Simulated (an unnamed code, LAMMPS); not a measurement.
# Molecular dynamics of amorphous 31Ga2O3-69TiO2 (mol %) (116 atoms), part 2 of 3

How do the atoms of amorphous 31Ga2O3-69TiO2 (mol %) (116 atoms) move, and what local order do they keep?

unnamed code; Kohn-Sham DFT, PBEsol, PAW (set soft_2), plane waves.

The cell: 20 Ga, 22 Ti and 74 O. The quench rate of 20 K/ps is many orders above laboratory rates. The starting topology of bonds comes from the classical model. Sampling is at Γ alone, for a cell whose shortest periodic width is 11 Å.

So far. Step 3 (Single point at the start): Neighbours are counted within 2.64 Å (O-Ti), 2.50 Å (O-Ga).

## 4. Dynamics started at 900 K

Without a thermostat the total energy must stay constant, which tests forces and time step. The time step is 1.0 fs.

input.yaml reads:

```yaml
crystal:
  lattice:
    - [11.05068, 0.0, 0.0]
    - [0.0, 11.05068, 0.0]
    - [0.0, 0.0, 11.05068]
  atoms:
    [... the 116 atom lines of step 3 ...]
kpoints:
  mp_grid: { grid: [1, 1, 1] }
hamiltonian:
  xc: pbesol
scf:
  occupations: { method: fermi_dirac, width: 0.078 }
output:
  forces: true
md:
  timestep: 1.0
  n_steps: 110
  ensemble: nve
  temperature: 900
  initial_velocities: maxwell_boltzmann
  seed: 9766
```

On the command line:

```sh
> dft run input.yaml --threads 4 --pin off --max-ram 8192MiB --backend cpu --events-out ev --progress --plain --runs-dir out
```

Numbers of over 12 decimals in the logs are rounded to 6 here.

What it wrote:

```text
Warning: md: disabling space-group detection — thermal motion breaks the input geometry's symmetry, so no spatial operation reduces the k-mesh or symmetrises the density; time reversal is kept, so that k and −k are solved as one point where they differ and the mesh holds both, and exact exchange and, on two spinor components, a DFT+U term hold to it where the run has them: [...]
[...]
Crystal: 116 atoms, lattice volume = 1349.482 Å³
Basis set: ecut = 420 eV, 26193 PW (Γ), exchange–correlation on 150×150×150 points (8 copies of the dense FFT grid, shifted against one another)
Bands: 600, of which v1, the nominal top of the filled ones, is band 484 counted from 1 (483 counted from 0)
Symmetry: 1 space group operations
k-points: 1
[...]
SCF iter   1: F=—  HF=-170882.179786 eV  |F-HF|=—  |Δ(HF+E_count)|=         —  Δρ=1.62e-2  dr2=2.91e0  ethr=1.77e-3  ⟨swp⟩=5.0  Hψ=2234  notcnv=0  defer=34
[...]
SCF iter  13: F=-170881.474152 eV  HF=-170881.474152 eV  |F-HF|=5.91e-9  |Δ(HF+E_count)|=   9.48e-8  Δρ=2.01e-6  dr2=7.80e-8  ethr=1.03e-11  ⟨swp⟩=4.0  Hψ=1769  notcnv=0
SCF 1 converged in 13 iterations: F = -170881.474152 eV  dr2 = 7.80e-8
[...]
md step     0: t =     0.00 fs  T =   900.0 K  F+E_penalty+E_count = -170881.47415163 eV  E_kin = 13.378410 eV  conserved = -170868.09574174 eV  (13 SCF iters)
[... from here on, the SCF cycles and remarks between the steps are left out ...]
md step     1: t =     1.00 fs  T =   908.8 K  F+E_penalty+E_count = -170881.60481046 eV  E_kin = 13.508485 eV  conserved = -170868.09632512 eV  (10 SCF iters)
md step     2: t =     2.00 fs  T =   911.3 K  F+E_penalty+E_count = -170881.64370517 eV  E_kin = 13.547027 eV  conserved = -170868.09667803 eV  (10 SCF iters)
md step     3: t =     3.00 fs  T =   907.4 K  F+E_penalty+E_count = -170881.58522009 eV  E_kin = 13.488460 eV  conserved = -170868.09675996 eV  (11 SCF iters)
md step     4: t =     4.00 fs  T =   896.8 K  F+E_penalty+E_count = -170881.42812346 eV  E_kin = 13.331571 eV  conserved = -170868.09655280 eV  (11 SCF iters)
md step     5: t =     5.00 fs  T =   879.9 K  F+E_penalty+E_count = -170881.17583904 eV  E_kin = 13.079779 eV  conserved = -170868.09605960 eV  (5 SCF iters)
md step     6: t =     6.00 fs  T =   857.1 K  F+E_penalty+E_count = -170880.83636917 eV  E_kin = 12.741063 eV  conserved = -170868.09530588 eV  (4 SCF iters)
md step     7: t =     7.00 fs  T =   829.3 K  F+E_penalty+E_count = -170880.42188854 eV  E_kin = 12.327552 eV  conserved = -170868.09433625 eV  (4 SCF iters)
md step     8: t =     8.00 fs  T =   797.5 K  F+E_penalty+E_count = -170879.94806709 eV  E_kin = 11.854861 eV  conserved = -170868.09320569 eV  (4 SCF iters)
md step     9: t =     9.00 fs  T =   763.0 K  F+E_penalty+E_count = -170879.43321351 eV  E_kin = 11.341242 eV  conserved = -170868.09197138 eV  (4 SCF iters)
md step    10: t =    10.00 fs  T =   727.0 K  F+E_penalty+E_count = -170878.89732912 eV  E_kin = 10.806640 eV  conserved = -170868.09068955 eV  (10 SCF iters)
md step    11: t =    11.00 fs  T =   691.0 K  F+E_penalty+E_count = -170878.36114591 eV  E_kin = 10.271729 eV  conserved = -170868.08941732 eV  (5 SCF iters)
md step    12: t =    12.00 fs  T =   656.4 K  F+E_penalty+E_count = -170877.84518438 eV  E_kin = 9.756974 eV  conserved = -170868.08821027 eV  (4 SCF iters)
md step    13: t =    13.00 fs  T =   624.4 K  F+E_penalty+E_count = -170877.36882979 eV  E_kin = 9.281704 eV  conserved = -170868.08712623 eV  (4 SCF iters)
md step    14: t =    14.00 fs  T =   596.2 K  F+E_penalty+E_count = -170876.94940771 eV  E_kin = 8.863184 eV  conserved = -170868.08622349 eV  (5 SCF iters)
md step    15: t =    15.00 fs  T =   572.9 K  F+E_penalty+E_count = -170876.60127307 eV  E_kin = 8.515716 eV  conserved = -170868.08555658 eV  (4 SCF iters)
md step    16: t =    16.00 fs  T =   555.0 K  F+E_penalty+E_count = -170876.33496211 eV  E_kin = 8.249793 eV  conserved = -170868.08516923 eV  (4 SCF iters)
md step    17: t =    17.00 fs  T =   543.0 K  F+E_penalty+E_count = -170876.15651825 eV  E_kin = 8.071431 eV  conserved = -170868.08508723 eV  (4 SCF iters)
md step    18: t =    18.00 fs  T =   537.0 K  F+E_penalty+E_count = -170876.06711154 eV  E_kin = 7.981800 eV  conserved = -170868.08531114 eV  (4 SCF iters)
md step    19: t =    19.00 fs  T =   536.6 K  F+E_penalty+E_count = -170876.06305216 eV  E_kin = 7.977238 eV  conserved = -170868.08581419 eV  (3 SCF iters)
md step    20: t =    20.00 fs  T =   541.5 K  F+E_penalty+E_count = -170876.13623079 eV  E_kin = 8.049688 eV  conserved = -170868.08654311 eV  (11 SCF iters)
md step    21: t =    21.00 fs  T =   550.8 K  F+E_penalty+E_count = -170876.27493851 eV  E_kin = 8.187511 eV  conserved = -170868.08742722 eV  (5 SCF iters)
md step    22: t =    22.00 fs  T =   563.5 K  F+E_penalty+E_count = -170876.46494851 eV  E_kin = 8.376555 eV  conserved = -170868.08839399 eV  (4 SCF iters)
md step    23: t =    23.00 fs  T =   578.6 K  F+E_penalty+E_count = -170876.69069971 eV  E_kin = 8.601325 eV  conserved = -170868.08937436 eV  (5 SCF iters)
[...]
md step   103: t =   103.00 fs  T =   648.4 K  F+E_penalty+E_count = -170877.72923028 eV  E_kin = 9.638589 eV  conserved = -170868.09064110 eV  (4 SCF iters)
md step   104: t =   104.00 fs  T =   644.0 K  F+E_penalty+E_count = -170877.66395625 eV  E_kin = 9.573686 eV  conserved = -170868.09027059 eV  (4 SCF iters)
md step   105: t =   105.00 fs  T =   640.7 K  F+E_penalty+E_count = -170877.61408090 eV  E_kin = 9.524124 eV  conserved = -170868.08995713 eV  (5 SCF iters)
md step   106: t =   106.00 fs  T =   638.7 K  F+E_penalty+E_count = -170877.58463937 eV  E_kin = 9.494909 eV  conserved = -170868.08973041 eV  (4 SCF iters)
md step   107: t =   107.00 fs  T =   638.4 K  F+E_penalty+E_count = -170877.57930890 eV  E_kin = 9.489703 eV  conserved = -170868.08960622 eV  (5 SCF iters)
md step   108: t =   108.00 fs  T =   639.8 K  F+E_penalty+E_count = -170877.60013051 eV  E_kin = 9.510543 eV  conserved = -170868.08958752 eV  (4 SCF iters)
md step   109: t =   109.00 fs  T =   643.0 K  F+E_penalty+E_count = -170877.64740459 eV  E_kin = 9.557731 eV  conserved = -170868.08967342 eV  (5 SCF iters)
md step   110: t =   110.00 fs  T =   647.8 K  F+E_penalty+E_count = -170877.71970897 eV  E_kin = 9.629850 eV  conserved = -170868.08985905 eV  (11 SCF iters)
SCF converged after 11 iterations
Free energy (F): -170877.719709 eV
[...]
Internal energy: -170877.719672 eV  (E = F + TS)
E sigma→0 (E₀):  -170877.719691 eV
Entropy (-TS):   -0.000037 eV (-0.000 meV/atom)
Fermi energy:    8.196328 eV
[...]
--- Forces (eV/Å), atoms counted from 1 ---
  atom   1  Ga     0.44133467    -0.12875675     2.17135490
  atom   2  Ga     1.27862510     0.14996721    -1.37545637
  atom   3  Ga    -0.35475001     0.15637684    -0.42587262
  atom   4  Ga    -0.71151874    -0.14539147    -0.25023907
  atom   5  Ga     0.83412300     0.46719695     0.35611520
  atom   6  Ga    -0.32977081     0.70378697     3.12452775
  atom   7  Ga    -0.87430350    -0.30796027     0.30014942
  atom   8  Ga    -0.84854548    -0.46150363     0.83879641
  atom   9  Ga    -1.38105090     0.43069986    -0.03611126
  atom  10  Ga     0.87421353     0.54275640     0.90765829
  atom  11  Ga     0.79825187     0.34439758    -0.41640046
  atom  12  Ga     0.72301850    -0.20038542     1.62927280
  atom  13  Ga     0.35304369    -0.15886531    -0.58786614
  atom  14  Ga     0.90120848     0.71537297    -0.39293902
[...]
atom 115  O      0.78487626     0.21069225    -0.74118473
  atom 116  O     -0.30588855    -0.41054033    -1.13486816
  max |Σ_I F_I| component: 7.37e-5 eV/Å
--- MD trajectory: 110 steps, t = 0.0 → 110.0 fs ---
  final state: T = 647.8 K   F+E_penalty+E_count = -170877.71970897 eV   E_kin = 9.629850 eV
  conserved energy: peak-to-peak 1.167e-2 eV (1.006e-4 eV/atom) over 110.0 fs
```

Run time: 30 min. Hardware: 4 threads of Arm Neoverse V2, shared host; peak memory 2.5 GiB.

The program notes that it switched symmetry off.

Rows from the run:

| time (fs) | T (K) | potential (meV/atom) | conserved (meV/atom) |
| --- | --- | --- | --- |
| 0.0 | 900 | 0.0 | 0.00 |
| 7.0 | 829 | 9.1 | 0.01 |
| 15.0 | 573 | 42.0 | 0.09 |
| 22.0 | 564 | 43.2 | 0.06 |
| 29.0 | 666 | 30.0 | 0.02 |
| 37.0 | 629 | 34.7 | 0.04 |
| 44.0 | 564 | 43.1 | 0.06 |
| 51.0 | 597 | 38.8 | 0.05 |
| 59.0 | 643 | 33.0 | 0.03 |
| 66.0 | 613 | 36.8 | 0.04 |
| 73.0 | 581 | 40.9 | 0.06 |
| 81.0 | 657 | 31.1 | 0.03 |
| 88.0 | 684 | 27.7 | 0.04 |
| 95.0 | 680 | 28.3 | 0.04 |
| 103.0 | 648 | 32.3 | 0.04 |
| 110.0 | 648 | 32.4 | 0.05 |

Mean square displacement from the first frame to the last: Ga 0.11 Å², Ti 0.055 Å², O 0.12 Å².

Table of mean square displacement by time lag:

| time lag (fs) | Ga (Å²) | O (Å²) | Ti (Å²) |
| --- | --- | --- | --- |
| 1.0 | 2.4e-5 | 1.0e-4 | 3.1e-5 |
| 3.0 | 2.2e-4 | 9.1e-4 | 2.8e-4 |
| 5.0 | 6.0e-4 | 0.00248 | 7.7e-4 |
| 7.0 | 0.00116 | 0.00476 | 0.00148 |
| 10.0 | 0.00234 | 0.00931 | 0.00292 |
| 12.0 | 0.00333 | 0.0130 | 0.00411 |
| 14.0 | 0.00447 | 0.0170 | 0.00543 |
| 16.0 | 0.00576 | 0.0212 | 0.00686 |
| 19.0 | 0.00794 | 0.0278 | 0.00916 |
| 21.0 | 0.00955 | 0.0321 | 0.0108 |
| 23.0 | 0.0113 | 0.0364 | 0.0124 |
| 25.0 | 0.0131 | 0.0405 | 0.0140 |
| 28.0 | 0.0160 | 0.0463 | 0.0164 |
| 30.0 | 0.0180 | 0.0498 | 0.0179 |
| 32.0 | 0.0200 | 0.0530 | 0.0194 |
| 34.0 | 0.0222 | 0.0560 | 0.0208 |
| 37.0 | 0.0254 | 0.0599 | 0.0228 |
| 39.0 | 0.0276 | 0.0622 | 0.0241 |
| 41.0 | 0.0299 | 0.0643 | 0.0253 |
| 43.0 | 0.0321 | 0.0662 | 0.0265 |
| 46.0 | 0.0355 | 0.0689 | 0.0282 |
| 48.0 | 0.0378 | 0.0706 | 0.0293 |
| 50.0 | 0.0401 | 0.0722 | 0.0304 |
| 52.0 | 0.0424 | 0.0738 | 0.0314 |
| 55.0 | 0.0457 | 0.0763 | 0.0330 |

Over the second half of 110 fs the temperature averages 643 K with swings of 32 K r.m.s. The conserved energy stays within 0.10 meV/atom, peak to peak. From first frame to last O has the largest mean square displacement, 0.12 Å² at the end; the farthest move is 0.88 Å. The mean temperature of 643 K lies well off the 900 K of the input: without a thermostat, part of the starting kinetic energy flows into potential energy (about half from a start near a minimum). The count of bonds goes from 224 in the first frame to 219 in the last, by one set of cutoffs: 13 pairs passed out of them and 8 came within. The run spans 0.11 ps, too short for its means to be equilibrium values.

## 5. Distances and neighbours late in the run

The g(r) is a mean over the second half; what follows it is taken at the last frame.

Bonds before and after, by the cutoffs listed below:

| pair | bonds before | bonds after | mean before (Å) | mean after (Å) | spread before (Å) | spread after (Å) |
| --- | --- | --- | --- | --- | --- | --- |
| O-Ti | 114 | 116 | 1.937 | 1.974 | 0.181 | 0.186 |
| O-Ga | 110 | 103 | 2.050 | 1.980 | 0.132 | 0.160 |

Density 4.47 g/cm³, 11.63 Å³ an atom.

Mean of 15 frames. g(r), total and by pair (bins of 0.2 Å):

| r (Å) | total | O-O | O-Ti | O-Ga | Ti-Ti | Ti-Ga | Ga-Ga |
| --- | --- | --- | --- | --- | --- | --- | --- |
| 1.60 | 0.03 | 0.00 | 0.13 | 0.00 | 0.00 | 0.00 | 0.00 |
| 1.80 | 2.05 | 0.00 | 5.04 | 3.79 | 0.00 | 0.00 | 0.00 |
| 2.00 | 1.76 | 0.00 | 3.42 | 4.25 | 0.00 | 0.00 | 0.00 |
| 2.20 | 0.47 | 0.00 | 0.85 | 1.21 | 0.00 | 0.00 | 0.00 |
| 2.40 | 0.42 | 0.55 | 0.48 | 0.37 | 0.00 | 0.00 | 0.00 |
| 2.60 | 0.89 | 1.92 | 0.22 | 0.24 | 0.00 | 0.03 | 0.00 |
| 2.80 | 1.32 | 2.81 | 0.26 | 0.27 | 0.11 | 0.27 | 0.97 |
| 3.00 | 1.23 | 2.08 | 0.25 | 0.48 | 0.49 | 1.77 | 2.42 |
| 3.20 | 1.10 | 1.33 | 0.48 | 0.52 | 1.21 | 3.04 | 2.63 |
| 3.40 | 1.02 | 0.75 | 0.68 | 0.92 | 2.46 | 2.95 | 2.27 |
| 3.60 | 0.99 | 0.59 | 1.06 | 1.04 | 2.24 | 2.02 | 1.81 |
| 3.80 | 0.87 | 0.65 | 0.96 | 1.21 | 1.17 | 0.74 | 0.58 |
| 4.00 | 1.01 | 0.65 | 1.54 | 1.21 | 0.98 | 0.69 | 0.75 |
| 4.20 | 0.98 | 0.57 | 1.51 | 1.34 | 0.99 | 0.65 | 0.25 |
| 4.40 | 1.02 | 0.71 | 1.50 | 1.32 | 0.47 | 0.66 | 0.44 |
| 4.60 | 1.08 | 0.85 | 1.39 | 1.44 | 0.90 | 0.54 | 0.26 |
| 4.80 | 1.07 | 1.20 | 0.99 | 1.13 | 0.90 | 0.78 | 0.46 |
| 5.00 | 1.01 | 1.29 | 0.80 | 0.83 | 1.01 | 0.80 | 0.56 |
| 5.20 | 0.97 | 1.27 | 0.72 | 0.74 | 0.84 | 0.89 | 0.99 |
| 5.40 | 1.01 | 1.33 | 0.72 | 0.74 | 0.67 | 1.11 | 1.21 |

Bonds by pair of elements; cutoffs follow the first minimum of g(r), held within bounds set by covalent radii, and pairs that aren't listed don't count as bonded:

| pair A-B | cutoff (Å) | bonds | mean length (Å) | spread (Å) | shortest (Å) | B about A | A about B |
| --- | --- | --- | --- | --- | --- | --- | --- |
| O-Ti | 2.64 | 116 | 1.97 | 0.186 | 1.66 | 1.57 | 5.27 |
| O-Ga | 2.5 | 103 | 1.98 | 0.16 | 1.74 | 1.39 | 5.15 |

How many atoms have how many bonded neighbours:

| element | mean | 2 | 3 | 4 | 5 | 6 |
| --- | --- | --- | --- | --- | --- | --- |
| Ga | 5.15 | 0 | 0 | 3 | 11 | 6 |
| O | 2.96 | 16 | 45 | 13 | 0 | 0 |
| Ti | 5.27 | 0 | 0 | 2 | 12 | 8 |

Bond angles (no mean is given where the spread exceeds 20°):

| angle | count | mean (°) | spread (°) |
| --- | --- | --- | --- |
| O-Ti-O | 252 | - | - |
| O-Ga-O | 218 | - | - |
| Ga-O-Ti | 125 | 115 | 18 |
| Ga-O-Ga | 53 | 112 | 15 |
| Ti-O-Ti | 51 | 125 | 17.9 |

Oxygen atoms by the number of network formers (Si, P, Ge, B, Al, As, Ga) bound to them:

| network formers bound to O | O atoms | per cent |
| --- | --- | --- |
| 0 | 12 | 16.2 |
| 1 | 32 | 43.2 |
| 2 | 20 | 27 |
| 3 | 9 | 12.2 |
| 4 | 1 | 1.4 |

Network units: each former by its oxygen neighbours and how many of them bridge to another former:

| former | O neighbours | bridging O | atoms |
| --- | --- | --- | --- |
| Ga | 4 | 2 | 1 |
| Ga | 4 | 4 | 2 |
| Ga | 5 | 1 | 1 |
| Ga | 5 | 2 | 2 |
| Ga | 5 | 3 | 2 |
| Ga | 5 | 4 | 3 |
| Ga | 5 | 5 | 3 |
| Ga | 6 | 2 | 1 |
| Ga | 6 | 3 | 1 |
| Ga | 6 | 4 | 2 |
| Ga | 6 | 5 | 2 |

Bond length by coordination (bonds to H left out):

| element | coordination | atoms | mean bond length (Å) |
| --- | --- | --- | --- |
| Ga | 4 | 3 | 1.83 |
| Ga | 5 | 11 | 1.96 |
| Ga | 6 | 6 | 2.06 |
| O | 2 | 16 | 1.83 |
| O | 3 | 45 | 1.98 |
| O | 4 | 13 | 2.07 |
| Ti | 4 | 2 | 1.84 |
| Ti | 5 | 12 | 1.97 |
| Ti | 6 | 8 | 2.01 |

Rings of the network by King's shortest-path rule, up to 12 atoms, one path for each pair of neighbours; H, halogens, alkali and alkaline-earth atoms are left out, and the last column divides by all other atoms, bonded or not:

| ring size (atoms) | rings | per network atom |
| --- | --- | --- |
| 4 | 42 | 0.362 |
| 6 | 104 | 0.897 |
| 8 | 125 | 1.08 |
| 10 | 26 | 0.224 |
| 12 | 3 | 0.026 |

For some of the pairs, g(r) has its first main peak near 2.9 Å (O-O), 1.9 Å (O-Ti), 1.9 Å (O-Ga), 3.4 Å (Ti-Ti), 3.3 Å (Ti-Ga) and 3.1 Å (Ga-Ga). By these cutoffs 55 % of Ga atoms have 5, 61 % of O atoms have 3 and 55 % of Ti atoms have 5 bonded neighbours. Counting bonds to Ga alone, not to Ti, 27 % of the oxygens join two of these atoms and 43 % one; 12 % join three; 1 % join four; 16 % join none. Rings of 8 atoms are the most common (42 % of those counted); sizes run from 4 to 12, where the search stops.

[end of part 2 of 3]

[Logs are printed without paths, hosts, clocks, repeated set-up lines and the standing remarks that a program may print on its own settings, such as how far it seeks lower states.]

[Hosts, paths, dates, database ids (printed as entryN), source tags and the programs' standing remarks are cut or masked in the printed files.]
